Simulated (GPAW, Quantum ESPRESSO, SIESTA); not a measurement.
# In-plane stress of tetragonal ZrO2 under biaxial strain, SIESTA DZP, PBE

Calculated with SIESTA 5.4.2: PBE; DZP orbitals, shift 0.01 Ry, mesh 400 Ry; k-mesh 6×6×4. The first two cell vectors are strained alike from typed lattice constants; the third vector's length and the atoms are relaxed. The geometries are those relaxed at QE, PBE.

| in-plane strain (%) | in-plane stress (GPa, compression positive) |
| --- | --- |
| -4 | 26.69 |
| -3 | 20.19 |
| -2 | 13.83 |
| -1 | 7.999 |
| 0 | 2.287 |
| +1 | ? |
| +2 | -7.894 |
| +3 | -12.38 |
| +4 | -16.6 |

**Question.** Fit a second-order form in the logarithmic strain to the rows given and interpolate to the withheld row.

**Working.**

With u = ln[(1 + ε)/(1 + ε0)], counted from the row at ε0 = +0 % where y0 = 2.287, a second-order form y = y0 + a u + b u² makes v = (y − y0)/u a line in u.

| u | v |
| --- | --- |
| -0.0408220 | -597.790 |
| -0.0304592 | -587.770 |
| -0.0202027 | -571.359 |
| -0.0100503 | -568.339 |
| 0.0198026 | -514.124 |
| 0.0295588 | -496.197 |
| 0.0392207 | -481.557 |

With n = 7: mean u = -0.00185030, mean v = -545.305, Σ(u − ū)² = 0.0058835, Σ(u − ū)(v − v̄) = 8.7632. Slope b = 8.7632 / 0.0058835 = 1489.4; intercept a = v̄ − b ū = -542.55.

At the withheld row u = 0.009950, v = a + b u = -527.7, and y = y0 + u v.

Prediction at +1: -2.964 GPa. The run gave -2.821 GPa, so the fit is low by 0.14 GPa (5.1 % of the value).

The first-order term gives a biaxial modulus of 543 GPa at ε0. The second-order term makes up 2.8 % of v at the withheld row. Among the rows given, the largest miss of the fit is at -4, by 0.23 GPa (0.52 % of the range of the table).

Limits: The nuclei are static. The DFT runs use Fermi–Dirac occupations of width 0.01 eV, and energies are free energies. Tetragonal ZrO2 is a high-temperature form.

Wall times in the study that this comes from, which may hold more runs than are used here (PBE, ZrO2, 6 atoms, k-mesh 6×6×4), all on 2 MPI ranks of Arm Neoverse N1, shared host:

| program | run | basis | runs | wall time |
| --- | --- | --- | --- | --- |
| Quantum ESPRESSO's pw.x | cell relaxation | – | 9 | 5 to 7.4 min each |
| Quantum ESPRESSO's pw.x | SCF | – | 1 | 45 s |

[Hosts, paths, dates, database ids (printed as entryN), source tags and the programs' standing remarks are cut or masked in the printed files.]

[This study's Quantum ESPRESSO runs used version 7.5.]
